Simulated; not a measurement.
Computed results, one entry a study.

```
! title: NbIn2 (built on the sites of a database entry of NbB2): phonons and vibrational spectra
! method: DFT PBEsol, scalar-relativistic, plane waves, PAW
! program: unnamed code
! settings of one run: cutoff 420 eV, 12×12×16 k-mesh, 3×3×4 q-mesh, Methfessel-Paxton occupations, smearing width 0.2 eV
! cost: 5 runs, 14 min in all on 8 threads of Arm Neoverse V2, shared host (the runs of this entry)
! notes: The structure was built from a prototype and need not be the compound’s stable phase. The program’s warnings: eigensolver not converged. With no gap, or one that is small against the smearing, the frequencies hang on the k mesh and the smearing, most of all near Kohn anomalies. The phonon runs are without spin polarisation, although the cell has an odd electron count. A phonon run warned that its eigensolver left some bands unconverged in a pass. The starting cell was built on a prototype and not taken from a measurement, so the phase need not exist. These are harmonic frequencies at zero temperature: [rest of the remark cut]
! space group after relaxation (within 0.01 Å): P6/mmm
! volume per atom: 20.0 Å³
! electronic character: no gap on this mesh
! highest optical mode at the zone centre (no LO-TO term): 173 cm⁻¹
! lowest optical zone-centre mode: 42.0 cm⁻¹
! lowest mode on the q mesh (acoustic modes at Γ apart): 18.7 cm⁻¹
! highest frequency on the path or at a solved wavevector: 196 cm⁻¹
! zero-point energy per atom: 22.5 meV
! heat capacity at 300 K: 24.2 J/(mol atoms K)
! vibrational entropy at 300 K: 41.2 J/(mol atoms K)
! Debye temperature (second moment): 239 K
! imaginary modes on the 3×3×4 q mesh: none
CELL_PARAMETERS angstrom
4.89080 0.00000 0.00000
-2.44540 4.23556 0.00000
0.00000 0.00000 2.89596
ATOMIC_POSITIONS crystal
Nb 0.00000 0.00000 0.00000
In 0.33333 0.66667 0.50000
In 0.66667 0.33333 0.50000
```

[Logs are printed without paths, hosts, clocks, repeated set-up lines and the standing remarks that a program may print on its own settings, such as how far it seeks lower states.]

[Hosts, paths, dates, database ids (printed as entryN), source tags and the programs' standing remarks are cut or masked in the printed files.]
